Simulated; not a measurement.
# Calculated records

**VSi2N4 monolayer in a perpendicular field**

The cell holds 7 atoms: 4 N, 2 Si and 1 V. Cell: a = 2.866 Å, b = 2.866 Å, c = 24.898 Å, α = 90.0°, β = 90.0°, γ = 120.0°. Vacuum lies along c.

```
method                                     : plane-wave DFT, PBE-D3(BJ), built-in PAW (set soft_1); PAW set soft_1 (and 1 further level or step)
program                                    : unnamed code
settings of one run                        : cutoff 420 eV, 18×18×1 k-mesh, smearing width 0.02585 eV, collinear spin, 1 layers, stack VSi2N4 monolayer, PAW set soft 1, starting moments 0 0 -0.04 0.72 -0.04 0 0 μB
cost                                       : 4 runs, 6.8 min in all on 2 threads of Arm Neoverse V1, shared host (the runs of this entry)
notes                                      : The run is spin-polarised, with a total moment of 1.00 μB a cell (absolute 1.18). The program’s warnings: xc potential rough in thin density. Semilocal functionals give gaps that are too small, and excitons are not included. The outer anions sit over the metal atoms, one of several polytypes of such layers and not the lowest for every compound.
gap without field                          : 0.150 eV
ionisation energy, upper face              : 5.51 eV
electron affinity, upper face              : 5.36 eV
equivalent conductor thickness, atoms held : 7.83 Å
```

The induced dipole equals that of a perfect conductor 7.83 Å thick, while the outer atoms lie 6.90 Å apart; an out-of-plane ε follows only once a thickness t is chosen, by 1 − 1/ε = 7.83 Å / t. The gap stays within 0.01 eV of 0.15 eV over the fields run, up to 0.1 V/Å in size.

[Logs are printed without paths, hosts, clocks, repeated set-up lines and the standing remarks that a program may print on its own settings, such as how far it seeks lower states.]

[Hosts, paths, dates, database ids (printed as entryN), source tags and the programs' standing remarks are cut or masked in the printed files.]

[Maps of the electrostatic potential energy from the program leave out the sawtooth potential of an applied field or a dipole correction, so their vacuum need not be flat; planar profiles and work functions include it.]
